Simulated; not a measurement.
## Zr2CF2 monolayer: phonon inputs changed

Aim: a phonon run on Zr2CF2 monolayer at the usual settings, then tests of other inputs against it.

Program: an electronic-structure code. Level of theory: DFT PBE, scalar-relativistic, plane waves, PAW. Results are calculated unless marked as measured.

Most raw output is cut from this account.

## (1) Starting point

The cell holds 5 atoms: 1 C, 2 Zr and 2 F. Cell: a = 3.304 Å, b = 3.304 Å, c = 33.200 Å, α = 90.0°, β = 90.0°, γ = 120.0°. Vacuum lies along c.

## (2) Phonons on a q mesh

The cell comes from relaxations at this level that are not shown. Stability and thermal properties need the whole zone. Linear response on a 6×6×1 q mesh gives force constants as far as a supercell of that size would.

The input, input.yaml:

```yaml
crystal:
  lattice:
    - [3.3040257097, 0.0, 0.0]
    - [-1.6520128549, 2.8613701994, 0.0]
    - [0.0, 0.0, 33.2]
  atoms:
    - { symbol: C, position: [0.0, 0.0, 0.3012048193] }
    - { symbol: Zr, position: [0.3333333333, 0.6666666667, 0.3382742812] }
    - { symbol: Zr, position: [0.6666666667, 0.3333333333, 0.2641353574] }
    - { symbol: F, position: [0.6666666667, 0.3333333333, 0.3783852582] }
    - { symbol: F, position: [0.3333333333, 0.6666666667, 0.2240243804] }
  periodic: [true, true, false]
kpoints:
  mp_grid: { grid: [12, 12, 1] }
hamiltonian:
  xc: pbe
scf:
  occupations: { method: methfessel_paxton, width: 0.15 }
output:
  eigenvalues: true
phonons:
  method: dfpt
  qmesh: [6, 6, 1]
  temperatures: { t_max: 1000, t_step: 50 }
  qpath:
    path:
      - [0.0, 0.0, 0.0]
      - [0.5, 0.0, 0.0]
      - [0.33333333, 0.33333333, 0.0]
      - [0.0, 0.0, 0.0]
    npoints: 10
```

Run with:

```sh
dft run input.yaml --threads 8 --pin off --max-ram 14336MiB --backend cpu --events-out ev --progress --plain --runs-dir out
```

It took 17 min on 8 threads of Intel Xeon 6975P-C (Granite Rapids), shared host; peak memory 3.4 GiB.

Numbers from this step:

```
gap on the k-mesh                                       : 0 eV
sum-rule residual before enforcement                    : 3.71e-5 eV/Å²
lowest frequency on the path                            : -6.741 cm⁻¹
point group                                             : -3m
highest frequency on the path or at a solved wavevector : 631.6 cm⁻¹
area per atom                                           : 1.891 Å²
highest optical mode at the zone centre (no LO-TO term) : 625.0 cm⁻¹
lowest optical zone-centre mode                         : 162.3 cm⁻¹
lowest mode on the q mesh (acoustic modes at Γ apart)   : 45.25 cm⁻¹
```

Frequencies (cm⁻¹) solved at each irreducible wavevector; negative means imaginary. Frequencies by wavevector, by row:

```
q in reciprocal lattice units  star  mode 1  mode 2  mode 3  mode 4  mode 13  mode 14  mode 15
                        0 0 0     1       0       0       0   162.3    582.2      625      625
                   0 0.1667 0     6    45.2    72.5   119.1   165.8    579.6      629    631.6
                   0 0.3333 0     6     127     138   174.2   186.7    568.3      613    625.8
                     0 -0.5 0     3    55.7   161.7     179   180.1      568    577.9    610.1
              0.1667 0.1667 0     6   100.4   126.3   173.8   181.7    570.4    617.1    620.2
              0.1667 0.3333 0    12   157.7     169   174.9   186.7    562.6    591.3      613
              0.3333 0.3333 0     2   140.3   178.8   178.8   182.6    558.7      590      590
```

Symmetry leaves 7 wavevectors to solve. The lowest mode among them, the acoustic zeros apart, lies at q = (0, 0.167, 0) and is real, 45.2 cm⁻¹. Between them the interpolated path dips to 7i cm⁻¹.

## (3) Test: listed wavevectors

The change under test: listed wavevectors. Wavevectors can be solved one by one, with no interpolation.

input.yaml, as its differences from that of step 2:

```diff
@@ -22,10 +22,2 @@
   method: dfpt
-  qmesh: [6, 6, 1]
-  temperatures: { t_max: 1000, t_step: 50 }
-  qpath:
-    path:
-      - [0.0, 0.0, 0.0]
-      - [0.5, 0.0, 0.0]
-      - [0.33333333, 0.33333333, 0.0]
-      - [0.0, 0.0, 0.0]
-    npoints: 10
+  qpoints: [[0.5, 0, 0], [0.5, 0.5, 0], [0.25, 0, 0]]
```

Run time: 5.5 min. Hardware: 8 threads; peak memory 3.2 GiB; 32 min of CPU time.

Frequencies (cm⁻¹) solved at each listed wavevector; negative means imaginary. Points related by symmetry give equal rows. Frequencies by wavevector, by row:

```
q in reciprocal lattice units  mode 1  mode 2  mode 3  mode 4  mode 13  mode 14  mode 15
                      0.5 0 0    55.7   161.7     179   180.1      568    577.9    610.1
                    0.5 0.5 0    55.7   161.7     179   180.1      568    577.9    610.1
                     0.25 0 0    85.8   107.3   160.2   169.3    567.2      620    629.2
```

Patterns of degenerate modes are one choice out of their space. Modes at Γ, with each element's share of the kinetic energy:

```
mode  frequency (cm⁻¹)  symmetry  C %  Zr %  F %
   1               0.0  acoustic    5    78   16
   2               0.0  acoustic    5    78   16
   3               0.0  acoustic    5    78   16
   4             162.3        Eg    0    77   23
   5             162.3        Eg    0    77   23
   6             214.2        Eg    0    23   77
   7             214.2        Eg    0    23   77
   8             228.6        Eu    0    16   84
   9             228.6        Eu    0    16   84
  10             233.8       A1g    0    67   33
  11             393.4       A2u    3    14   83
  12             407.9       A1g    0    33   67
  13             582.2       A2u   91     8    1
  14             625.0        Eu   94     6    0
  15             625.0        Eu   94     6    0
```

Displacements in mode 5 (162.3 cm⁻¹), the largest set to 1:
```
C1   0.00  0.00  0.00
Zr2 -0.04 -0.83  0.00
Zr3  0.04  0.83  0.00
F4  -0.05 -1.00  0.00
F5   0.05  1.00  0.00
```

Displacements in mode 8 (228.6 cm⁻¹), the largest set to 1:
```
C1   0.00 -0.13  0.00
Zr2  0.00 -0.20  0.00
Zr3  0.00 -0.20  0.00
F4  -0.02  1.00  0.00
F5  -0.02  1.00  0.00
```

Solved one by one, the lowest modes are 55.7 cm⁻¹ at q = (0.5, 0, 0), 55.7 cm⁻¹ at q = (0.5, 0.5, 0) and 85.8 cm⁻¹ at q = (0.25, 0, 0).

## (4) Test: the unrelaxed cell

The change under test: the unrelaxed cell. Away from rest the second derivatives are not those of a minimum. Against the base run the input also has a 2×2×1 q mesh and a cap on SCF iterations.

The program solves this slab on a cell height of its own, 33.2 Å, in place of the one typed.

The input, input.yaml:

```yaml
crystal:
  lattice:
    - [3.3, 0.0, 0.0]
    - [-1.65, 2.85788, 0.0]
    - [0.0, 0.0, 20.0]
  atoms:
    - { symbol: C, position: [0.0, 0.0, 0.5] }
    - { symbol: Zr, position: [0.333333, 0.666667, 0.56] }
    - { symbol: Zr, position: [0.666667, 0.333333, 0.44] }
    - { symbol: F, position: [0.666667, 0.333333, 0.6175] }
    - { symbol: F, position: [0.333333, 0.666667, 0.3825] }
  periodic: [true, true, false]
kpoints:
  mp_grid: { grid: [12, 12, 1] }
hamiltonian:
  xc: pbe
scf:
  occupations: { method: methfessel_paxton, width: 0.15 }
  max_iter: 80
output:
  eigenvalues: true
phonons:
  method: dfpt
  qmesh: [2, 2, 1]
  temperatures: { t_max: 1000, t_step: 50 }
  qpath:
    path:
      - [0.0, 0.0, 0.0]
      - [0.5, 0.0, 0.0]
      - [0.33333333, 0.33333333, 0.0]
      - [0.0, 0.0, 0.0]
    npoints: 10
```

The job ended after 2.9 min (8 threads; peak memory 1.8 GiB; 18 min of CPU time).

The run finished. A setting was moved off its sound value on purpose, so it serves as a test and not as the result.

The fault put into the input: phonons at the unrelaxed input cell.

## (5) Results

```json
{
  "highest optical mode at the zone centre (no LO-TO term), base": "625 cm⁻¹",
  "lowest optical zone-centre mode, base": "162 cm⁻¹",
  "highest optical mode at the zone centre (no LO-TO term), listed wavevectors": "625 cm⁻¹",
  "lowest optical zone-centre mode, listed wavevectors": "162 cm⁻¹"
}
```

In words: Solved one by one, the lowest modes are 55.7 cm⁻¹ at q = (0.5, 0, 0), 55.7 cm⁻¹ at q = (0.5, 0.5, 0) and 85.8 cm⁻¹ at q = (0.25, 0, 0). With the unrelaxed cell the modes at Γ move by up to 96.3 cm⁻¹, and the result is not to be trusted. With no gap, or one that is small against the smearing, the frequencies hang on the k mesh and the smearing, most of all near Kohn anomalies. In a sheet or slab the interpolated bending branch near Γ is rough, since the rotational sum rule isn't imposed. The starting cell was built on a prototype and not taken from a measurement. These are harmonic frequencies at zero temperature: anharmonic shifts, linewidths and thermal expansion are left out.

[Logs are printed without paths, hosts, clocks, repeated set-up lines and the standing remarks that a program may print on its own settings, such as how far it seeks lower states.]

[Hosts, paths, dates, database ids (printed as entryN), source tags and the programs' standing remarks are cut or masked in the printed files.]
